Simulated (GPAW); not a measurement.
**STM contrast on 2H-WSeTe monolayer**

What would a tunnelling microscope show on 2H-WSeTe monolayer?

Method: GPAW, PAW setups; layer in a repeated cell with vacuum, relaxation of atoms and in-plane cell, in the first sound run; inputs show where later runs differ, in GPAW 26.7.0.

## 1. Starting point

The cell holds 3 atoms: 1 Te, 1 W and 1 Se. Its edges and angles: a = 3.435 Å, b = 3.435 Å, c = 21.858 Å, α = 90.0°, β = 90.0°, γ = 120.0°. Vacuum lies along c.

## 2. Relaxation

The atoms are relaxed first, since the surface dipole, and with it the work function, follows the positions of the outer layers.

File run.py:

```python
import json
import numpy as np
from ase import Atoms
from ase.filters import FrechetCellFilter
from ase.optimize import BFGS
from gpaw import GPAW, PW

slab = Atoms(
    ['Te', 'W', 'Se'],
    positions=[
        [-0.00000, 1.98320, 9.00000],
        [0.00000, 0.00000, 11.05793],
        [-0.00000, 1.98320, 12.85755]],
    cell=[[3.435, 0.0, 0.0], [-1.7175, 2.9748, 0.0], [0.0, 0.0, 21.8575]],
    pbc=[True, True, True])

slab.calc = GPAW(mode=PW(600), xc='PBE', kpts={'size': (9, 9, 1), 'gamma': True},
                 occupations={'name': 'fermi-dirac', 'width': 0.05}, nbands='160%',
                 convergence={'density': 1e-05}, maxiter=200,
                 symmetry={'tolerance': 1e-3}, txt='slab.txt')
result = {}
# The in-plane cell is free; stress needs a cell that repeats along all three vectors
path = []
opt = BFGS(FrechetCellFilter(slab, mask=[1, 1, 0, 0, 0, 1]), maxstep=0.2)
opt.attach(lambda: path.append((slab.get_potential_energy(), slab.positions.tolist(), slab.get_forces().tolist())))
result['relaxed'] = bool(opt.run(fmax=0.02, steps=45))
result['path'] = path
result['cell'] = slab.cell.tolist()
print('in-plane lattice', slab.cell.cellpar().round(4)[[0, 1, 5]])
energy = slab.get_potential_energy()
fermi = slab.calc.get_fermi_level()
v = slab.calc.get_electrostatic_potential().mean((0, 1)) - fermi
n = slab.calc.get_pseudo_density().mean((0, 1))
L = slab.cell[2, 2]
z = np.arange(len(v)) * L / len(v)
low, high = slab.positions[:, 2].min(), slab.positions[:, 2].max()
below, above = np.interp([low - 6.8, high + 6.8], z, v)
slopes = [np.interp(x, z, np.gradient(v, z)) for x in (low - 6.8, high + 6.8)]
eps = np.array([[slab.calc.get_eigenvalues(k, s) for k in range(len(slab.calc.get_ibz_k_points()))]
                for s in range(slab.calc.get_number_of_spins())]) - fermi
top, bottom = eps[eps < 0].max(), eps[eps > 0].min()
dipole = slab.get_dipole_moment()[2]
print(f'energy {energy:.4f} eV, Fermi level {fermi:.4f} eV, dipole {dipole:.5f} e A')
print(f'potential 6.8 A off the faces, from the Fermi level: lower {below:.4f} eV, upper {above:.4f} eV')
print(f'slope of the potential there: lower {slopes[0]:.5f}, upper {slopes[1]:.5f} eV/A')
print(f'nearest levels on the mesh: {top:.4f} and {bottom:.4f} eV')
print('magnetic moment', round(slab.get_magnetic_moment(), 3))
result.update(energy=energy, fermi=fermi, dipole=dipole, below=below, above=above, slopes=slopes, edges=[top, bottom],
              z=z.tolist(), v=v.tolist(), n=n.tolist(), positions=slab.positions.tolist(),
              forces=slab.get_forces(apply_constraint=False).tolist(), moments=slab.get_magnetic_moments().tolist())
json.dump(result, open('result.json', 'w'))
```

Run with:

```
> OMP_NUM_THREADS=1 OPENBLAS_NUM_THREADS=1 python run.py
```

Output:

```text
Step          Energy          fmax
BFGS:    0      -18.724262        2.247561
BFGS:    1      -18.872736        1.840179
BFGS:    2      -19.103582        0.788840
BFGS:    3      -19.131217        0.311748
BFGS:    4      -19.136688        0.303065
BFGS:    5      -19.153296        0.238390
BFGS:    6      -19.155301        0.168438
BFGS:    7      -19.156165        0.028074
BFGS:    8      -19.156182        0.003978
in-plane lattice [  3.4326   3.4326 120.    ]
energy -19.1562 eV, Fermi level -0.2130 eV, dipole -0.05271 e A
potential 6.8 A off the faces, from the Fermi level: lower 4.1555 eV, upper 4.3584 eV
slope of the potential there: lower -0.04255, upper -0.04265 eV/A
nearest levels on the mesh: -0.6778 and 0.6804 eV
magnetic moment 0.0
```

It took 3.2 min on 1 thread of AMD EPYC 7B13 (Zen 3), shared host; peak memory 0.4 GiB.

This step gave:

| Item | Value |
| --- | --- |
| dipole along the normal | -0.05271 e·Å |
| levels nearest the Fermi level on the mesh | -0.6778, 0.6804 eV from the Fermi level |

The electrostatic potential energy of an electron (without an applied field's), less the Fermi level, planar mean by z:

```
z (Å)  electrostatic potential energy of an electron (without an applied field's), less the Fermi level, planar mean (eV)
    0                                                                                                                4.26
    1                                                                                                                4.21
    2                                                                                                                4.17
    3                                                                                                                4.13
    4                                                                                                                4.09
    5                                                                                                                4.04
    6                                                                                                                3.99
    7                                                                                                                3.81
    8                                                                                                                1.40
    9                                                                                                               -20.6
   10                                                                                                               -5.66
   11                                                                                                               -20.1
   12                                                                                                               -6.24
   13                                                                                                               -11.5
   14                                                                                                                3.61
   15                                                                                                                4.50
   16                                                                                                                4.50
   17                                                                                                                4.46
   18                                                                                                                4.42
   19                                                                                                                4.38
   20                                                                                                                4.34
   21                                                                                                                4.29
```

Pseudo valence density, planar mean against z:

```csv
z (Å),"pseudo valence density, planar mean (e/Å³)"
5.5,9.8e-5
6.0,4.0e-4
6.5,0.00162
7.0,0.00660
7.5,0.0274
8.0,0.104
8.5,0.280
9.0,0.178
9.5,0.292
10.0,0.382
10.5,0.532
11.0,1.28
11.5,0.688
12.0,0.441
12.5,0.317
13.0,0.335
13.5,0.191
14.0,0.0486
14.5,0.0108
15.0,0.00246
15.5,5.8e-4
16.0,1.4e-4
16.5,3.5e-5
```

The relaxation lowered the energy of the cell by 0.432 eV (energies extrapolated to zero smearing; the optimiser's log prints free energies). The largest force left on a free atom is 0.0040 eV/Å.

## 3. Plane waves, PBE

The work function is the vacuum plateau of the electrostatic potential less the Fermi level; a dipole layer lets the two faces have plateaus of their own.

This step: GPAW, PAW setups; slab in vacuum (GPAW 26.7.0).

The cell differs from the one that the last finished run ended in (c 21.858 → 21.495 Å).

File run.py:

```python
import json
import numpy as np
from ase import Atoms
from ase.dft.stm import STM
from gpaw import GPAW, PW

slab = Atoms(
    ['Te', 'W', 'Se'],
    positions=[
        [-0.00000, 1.98181, 9.00000],
        [-0.00000, 0.00000, 10.86944],
        [-0.00000, 1.98181, 12.49548]],
    cell=[[3.43259, -0.0, 0.0], [-1.7163, 2.97272, 0.0], [0.0, 0.0, 21.4955]],
    pbc=[True, True, False])

slab.calc = GPAW(mode=PW(400), xc='PBE', kpts={'size': (9, 9, 1), 'gamma': True},
                 occupations={'name': 'fermi-dirac', 'width': 0.05}, nbands='160%',
                 convergence={'density': 1e-05}, maxiter=200,
                 poissonsolver={'dipolelayer': 'xy'},
                 symmetry={'tolerance': 1e-3}, txt='slab.txt')
result = {}
energy = slab.get_potential_energy()
fermi = slab.calc.get_fermi_level()
v = slab.calc.get_electrostatic_potential().mean((0, 1)) - fermi
n = slab.calc.get_pseudo_density().mean((0, 1))
L = slab.cell[2, 2]
z = np.arange(len(v)) * L / len(v)
low, high = slab.positions[:, 2].min(), slab.positions[:, 2].max()
below, above = np.interp([low - 6.8, high + 6.8], z, v)
slopes = [np.interp(x, z, np.gradient(v, z)) for x in (low - 6.8, high + 6.8)]
eps = np.array([[slab.calc.get_eigenvalues(k, s) for k in range(len(slab.calc.get_ibz_k_points()))]
                for s in range(slab.calc.get_number_of_spins())]) - fermi
top, bottom = eps[eps < 0].max(), eps[eps > 0].min()
dipole = slab.get_dipole_moment()[2]
print(f'energy {energy:.4f} eV, Fermi level {fermi:.4f} eV, dipole {dipole:.5f} e A')
print(f'potential 6.8 A off the faces, from the Fermi level: lower {below:.4f} eV, upper {above:.4f} eV')
print(f'slope of the potential there: lower {slopes[0]:.5f}, upper {slopes[1]:.5f} eV/A')
print(f'nearest levels on the mesh: {top:.4f} and {bottom:.4f} eV')
print('magnetic moment', round(slab.get_magnetic_moment(), 3))
result.update(energy=energy, fermi=fermi, dipole=dipole, below=below, above=above, slopes=slopes, edges=[top, bottom],
              z=z.tolist(), v=v.tolist(), n=n.tolist(), positions=slab.positions.tolist(),
              forces=slab.get_forces(apply_constraint=False).tolist(), moments=slab.get_magnetic_moments().tolist())

# Images need the states of the whole zone, up to time reversal
slab.calc = slab.calc.fixed_density(symmetry={'point_group': False}, txt='states.txt', nbands='280%',
                                    convergence={'bands': 'CBM+2.3'})
stm = STM(slab)
result['stm'] = []
for bias in [-1.5, 2.0]:
    height = high + 3.0
    current = stm.get_averaged_current(bias, height)
    x, y, h = stm.scan(bias, current)
    i, f = divmod(height / L * stm.ldos.shape[2], 1)
    I = abs((1 - f) * stm.ldos[:, :, int(i)] + f * stm.ldos[:, :, int(i) + 1])
    print(f'bias {bias} V: mean current at 3.0 A {current:.4e}, corrugation {np.ptp(h):.4f} A')
    result['stm'].append(dict(bias=bias, current=current, h=(h - high).tolist(), I=I.tolist()))
json.dump(result, open('result.json', 'w'))
```

Output:

```text
energy -19.1222 eV, Fermi level -0.1490 eV, dipole -0.03858 e A
potential 6.8 A off the faces, from the Fermi level: lower 3.9228 eV, upper 4.6029 eV
slope of the potential there: lower 0.00004, upper -0.00004 eV/A
nearest levels on the mesh: -0.6781 and 0.6807 eV
magnetic moment 0.0
bias -1.5 V: mean current at 3.0 A 6.1201e-05, corrugation 0.3815 A
bias 2.0 V: mean current at 3.0 A 3.4212e-04, corrugation 0.0795 A
```

Elapsed: 49 s, on 1 thread; peak memory 0.36 GiB.

This step gave:

```
dipole along the normal                    : -0.03858 e·Å
levels nearest the Fermi level on the mesh : -0.6781, 0.6807 eV from the Fermi level
upper work function                        : 4.603 eV
lower work function                        : 3.923 eV
corrugation -1.5                           : 0.3815 Å
corrugation 2                              : 0.07946 Å
upper ionisation energy                    : 5.281 eV
```

Electrostatic potential energy of an electron (without an applied field's), less the Fermi level, planar mean against z:

| z (Å) | electrostatic potential energy of an electron (without an applied field's), less the Fermi level, planar mean (eV) |
| --- | --- |
| 0 | 4.26 |
| 1 | 3.92 |
| 2 | 3.92 |
| 3 | 3.92 |
| 4 | 3.92 |
| 5 | 3.92 |
| 6 | 3.91 |
| 7 | 3.67 |
| 8 | -0.283 |
| 9 | -22.8 |
| 10 | -5.24 |
| 11 | -19.3 |
| 12 | -8.54 |
| 13 | -5.77 |
| 14 | 4.04 |
| 15 | 4.57 |
| 16 | 4.60 |
| 17 | 4.60 |
| 18 | 4.60 |
| 19 | 4.60 |
| 20 | 4.60 |
| 21 | 4.60 |

Pseudo valence density, planar mean against z:

| z (Å) | pseudo valence density, planar mean (e/Å³) |
| --- | --- |
| 0.00 | 0 |
| 0.64 | 0 |
| 1.07 | 0 |
| 1.72 | 0 |
| 2.36 | 0 |
| 2.79 | 0 |
| 3.44 | 0 |
| 4.08 | 3.5e-6 |
| 4.51 | 1.1e-5 |
| 5.16 | 6.3e-5 |
| 5.80 | 3.8e-4 |
| 6.23 | 0.00128 |
| 6.88 | 0.00792 |
| 7.52 | 0.0482 |
| 7.95 | 0.144 |
| 8.60 | 0.298 |
| 9.24 | 0.244 |
| 9.67 | 0.393 |
| 10.32 | 0.530 |
| 10.96 | 1.26 |
| 11.61 | 0.452 |
| 12.04 | 0.453 |
| 12.68 | 0.279 |
| 13.33 | 0.184 |
| 13.76 | 0.0573 |
| 14.40 | 0.00820 |
| 15.05 | 0.00120 |
| 15.48 | 3.5e-4 |
| 16.12 | 5.5e-5 |
| 16.77 | 1.0e-5 |
| 17.20 | 3.7e-6 |
| 17.84 | 0 |
| 18.49 | 0 |
| 18.92 | 0 |
| 19.56 | 0 |
| 20.21 | 0 |
| 20.64 | 0 |
| 21.28 | 0 |

Tip height over the top atom over a1 and a2. Sample bias -1.5 V, constant current at the mean current 3.0 Å over the top atom.

Values in Å, 16 rows by 16 columns:
```
2.80 2.84 2.89 2.95 2.99 3.04 3.08 3.09 3.09 3.08 3.04 2.99 2.95 2.89 2.84 2.80
2.84 2.89 2.95 3.00 3.06 3.10 3.12 3.12 3.12 3.10 3.06 3.00 2.95 2.89 2.84 2.82
2.90 2.95 3.00 3.06 3.11 3.13 3.15 3.15 3.13 3.11 3.06 3.00 2.95 2.90 2.86 2.86
2.94 2.99 3.06 3.11 3.14 3.15 3.16 3.15 3.14 3.11 3.06 2.99 2.94 2.90 2.88 2.90
2.98 3.04 3.10 3.13 3.15 3.16 3.16 3.15 3.13 3.10 3.04 2.98 2.94 2.91 2.91 2.94
3.02 3.08 3.12 3.15 3.16 3.16 3.16 3.15 3.12 3.08 3.02 2.97 2.93 2.92 2.93 2.97
3.05 3.09 3.12 3.15 3.15 3.15 3.15 3.12 3.09 3.05 2.99 2.95 2.93 2.93 2.95 2.99
3.05 3.09 3.12 3.13 3.14 3.13 3.12 3.09 3.05 3.01 2.96 2.94 2.93 2.94 2.96 3.01
3.05 3.08 3.10 3.11 3.11 3.10 3.08 3.05 3.01 2.97 2.94 2.93 2.93 2.94 2.97 3.01
3.02 3.04 3.06 3.06 3.06 3.04 3.02 2.99 2.96 2.94 2.93 2.92 2.93 2.94 2.96 2.99
2.98 2.99 3.00 3.00 2.99 2.98 2.97 2.95 2.94 2.93 2.92 2.92 2.93 2.94 2.95 2.97
2.94 2.95 2.95 2.95 2.94 2.94 2.93 2.93 2.93 2.93 2.93 2.93 2.93 2.93 2.93 2.94
2.90 2.89 2.89 2.90 2.90 2.91 2.92 2.93 2.94 2.94 2.94 2.94 2.93 2.92 2.91 2.90
2.84 2.84 2.84 2.86 2.88 2.91 2.93 2.95 2.96 2.97 2.96 2.95 2.93 2.91 2.88 2.86
2.80 2.80 2.82 2.86 2.90 2.94 2.97 2.99 3.01 3.01 2.99 2.97 2.94 2.90 2.86 2.82
2.78 2.80 2.84 2.90 2.94 2.98 3.02 3.05 3.05 3.05 3.02 2.98 2.94 2.90 2.84 2.80
```
Columns: a1 from 0 to 0.938; rows upwards: a2 from 0 to 0.938.

Local density of states summed over the bias window over a1 and a2. Sample bias -1.5 V, constant height 3.0 Å over the top atom.

Values in units of 1e-5 arbitrary, 16 rows by 16 columns:
```
4.1 4.4 4.8 5.4 6.0 6.7 7.2 7.5 7.5 7.2 6.7 6.0 5.4 4.8 4.4 4.1
4.4 4.8 5.4 6.1 6.9 7.6 8.1 8.3 8.1 7.6 6.9 6.1 5.4 4.8 4.4 4.2
4.8 5.4 6.1 7.0 7.8 8.5 8.9 8.9 8.5 7.8 7.0 6.1 5.4 4.8 4.5 4.5
5.3 6.0 6.9 7.8 8.6 9.2 9.4 9.2 8.6 7.8 6.9 6.0 5.3 4.9 4.7 4.9
5.9 6.7 7.6 8.5 9.2 9.6 9.6 9.2 8.5 7.6 6.7 5.9 5.3 5.0 5.0 5.3
6.4 7.2 8.1 8.9 9.4 9.6 9.4 8.9 8.1 7.2 6.4 5.7 5.2 5.1 5.2 5.7
6.7 7.5 8.3 8.9 9.2 9.2 8.9 8.3 7.5 6.7 6.0 5.5 5.2 5.2 5.5 6.0
6.9 7.5 8.1 8.5 8.6 8.5 8.1 7.5 6.9 6.2 5.6 5.3 5.2 5.3 5.6 6.2
6.7 7.2 7.6 7.8 7.8 7.6 7.2 6.7 6.2 5.7 5.3 5.2 5.2 5.3 5.7 6.2
6.4 6.7 6.9 7.0 6.9 6.7 6.4 6.0 5.6 5.3 5.1 5.1 5.1 5.3 5.6 6.0
5.9 6.0 6.1 6.1 6.0 5.9 5.7 5.5 5.3 5.2 5.1 5.1 5.2 5.3 5.5 5.7
5.3 5.4 5.4 5.4 5.3 5.3 5.2 5.2 5.2 5.2 5.1 5.2 5.2 5.2 5.2 5.3
4.8 4.8 4.8 4.8 4.9 5.0 5.1 5.2 5.3 5.3 5.3 5.3 5.2 5.1 5.0 4.9
4.4 4.4 4.4 4.5 4.7 5.0 5.2 5.5 5.6 5.7 5.6 5.5 5.2 5.0 4.7 4.5
4.1 4.1 4.2 4.5 4.9 5.3 5.7 6.0 6.2 6.2 6.0 5.7 5.3 4.9 4.5 4.2
4.0 4.1 4.4 4.8 5.3 5.9 6.4 6.7 6.9 6.7 6.4 5.9 5.3 4.8 4.4 4.1
```
Columns: a1 from 0 to 0.938; rows upwards: a2 from 0 to 0.938.

Tip height over the top atom over a1 and a2. Sample bias 2 V, constant current at the mean current 3.0 Å over the top atom.

Ten even steps from '0' (2.959 Å) to '9' (3.038 Å):
```
0013467887643100
1125678887652110
2356789987653211
3467899987643222
4678999987643223
6789999987643334
6889999887544445
7888888876544456
6777777765444456
6666666554444455
4455444444444444
3323333444444433
2112223444444322
1011223455543221
0001234566543210
0012346677643210
```
Columns: a1 from 0 to 0.938; rows upwards: a2 from 0 to 0.938.

Local density of states summed over the bias window over a1 and a2. Sample bias 2 V, constant height 3.0 Å over the top atom.

Ten even steps from '0' (3.19 × 1e-4 arbitrary) to '9' (3.64 × 1e-4 arbitrary):
```
0013467777643100
1134678887643110
2346789987643211
3467899987643222
4678999987643333
5789999987543334
6789999876544445
7788888776544456
6777777665444456
5666665554444455
4444444444444444
3333333444444433
2112233444444332
1011233455543321
0001234566543210
0012345676543210
```
Columns: a1 from 0 to 0.938; rows upwards: a2 from 0 to 0.938.

The layer is gapped, so the Fermi level lies somewhere inside the gap, set by smearing and numerics, and these work functions are no property of the material; the band edges below the vacuum level are. The potential is flat to 4.5e-5 eV/Å where it is read, so the vacuum is wide enough.

## 4. A changed run

One more run, with changed settings.

Changes to run.py since step 3:

```diff
@@ -3,3 +3,2 @@
 from ase import Atoms
-from ase.dft.stm import STM
 from gpaw import GPAW, PW
@@ -16,4 +15,4 @@
 slab.calc = GPAW(mode=PW(400), xc='PBE', kpts={'size': (9, 9, 1), 'gamma': True},
-                 occupations={'name': 'fermi-dirac', 'width': 0.05}, nbands='160%',
-                 convergence={'density': 1e-05}, maxiter=200,
+                 occupations={'name': 'fermi-dirac', 'width': 1.0}, nbands='160%',
+                 convergence={'density': 1e-05}, maxiter=50,
                  poissonsolver={'dipolelayer': 'xy'},
@@ -42,16 +41,2 @@
               forces=slab.get_forces(apply_constraint=False).tolist(), moments=slab.get_magnetic_moments().tolist())
-
-# Images need the states of the whole zone, up to time reversal
-slab.calc = slab.calc.fixed_density(symmetry={'point_group': False}, txt='states.txt', nbands='280%',
-                                    convergence={'bands': 'CBM+2.3'})
-stm = STM(slab)
-result['stm'] = []
-for bias in [-1.5, 2.0]:
-    height = high + 3.0
-    current = stm.get_averaged_current(bias, height)
-    x, y, h = stm.scan(bias, current)
-    i, f = divmod(height / L * stm.ldos.shape[2], 1)
-    I = abs((1 - f) * stm.ldos[:, :, int(i)] + f * stm.ldos[:, :, int(i) + 1])
-    print(f'bias {bias} V: mean current at 3.0 A {current:.4e}, corrugation {np.ptp(h):.4f} A')
-    result['stm'].append(dict(bias=bias, current=current, h=(h - high).tolist(), I=I.tolist()))
 json.dump(result, open('result.json', 'w'))
```

Output:

```text
energy -18.4181 eV, Fermi level -0.5948 eV, dipole -0.01381 e A
potential 6.8 A off the faces, from the Fermi level: lower 4.9013 eV, upper 5.1493 eV
slope of the potential there: lower -0.03891, upper 0.02984 eV/A
nearest levels on the mesh: -0.5682 and 0.8061 eV
magnetic moment 0.0
```

Run time: 14 s. Hardware: 1 thread; peak memory 0.19 GiB.

The run finished. A setting was moved off its sound value on purpose, so it serves as a test and not as the result.

The fault put into the input: a smearing of electronvolts (width = 1.0).

Side by side:

```csv
quantity,this run,sound run,difference
dipole along the normal (e·Å),-0.013810,-0.038578,0.0248
```

The two runs differ clearly in the dipole along the normal: -0.0138 e·Å against -0.0386 e·Å.

## 5. What came out

```json
{"work function, upper and lower face (Fermi level placed in the gap by the smearing)": "4.603 and 3.923 eV", "ionisation energy from the upper face (highest filled level on the mesh)": "5.28 eV", "electron affinity from the upper face (lowest empty Kohn-Sham level on the mesh)": "3.92 eV", "dipole along the normal": "-0.0386 e Å", "corrugation at -1.5 V": "0.382 Å", "corrugation at 2 V": "0.0795 Å"}
```

In words: The corrugation at constant current is largest at -1.5 V, where the tip height varies by 0.38 Å over the cell. Negative sample bias images filled states, positive bias empty ones. The two faces differ by 0.68 eV, the step that the slab's dipole makes (e p/(ε0 A) gives 0.68 eV), so the dipole layer is needed. The levels nearest the Fermi level on the mesh lie 1.36 eV apart, so the slab is gapped there: the smearing puts the Fermi level inside the gap, and from either face the ionisation energy is the work function plus 0.68 eV. Both are Kohn-Sham levels on the mesh, and semilocal gaps are too small, so the affinity tends to come out too large and the ionisation energy too small. The images are of Tersoff-Hamann type: an s-wave tip, no tip-sample forces, heights closer than in a microscope. With elements this heavy, spin-orbit coupling can move band edges by tenths of an eV. The relaxation of atoms and cell ran in a fully periodic cell without the dipole layer, so the atoms of this polar layer felt a small spurious field. Biases count from a Fermi level whose place in the gap is arbitrary, so only their reach past the band edges has a meaning. The layer's cell and atoms come from the relaxation; spin-orbit coupling and temperature are left out.

[Logs are printed without paths, hosts, clocks, repeated set-up lines and the standing remarks that a program may print on its own settings, such as how far it seeks lower states.]

[Hosts, paths, dates, database ids (printed as entryN), source tags and the programs' standing remarks are cut or masked in the printed files.]
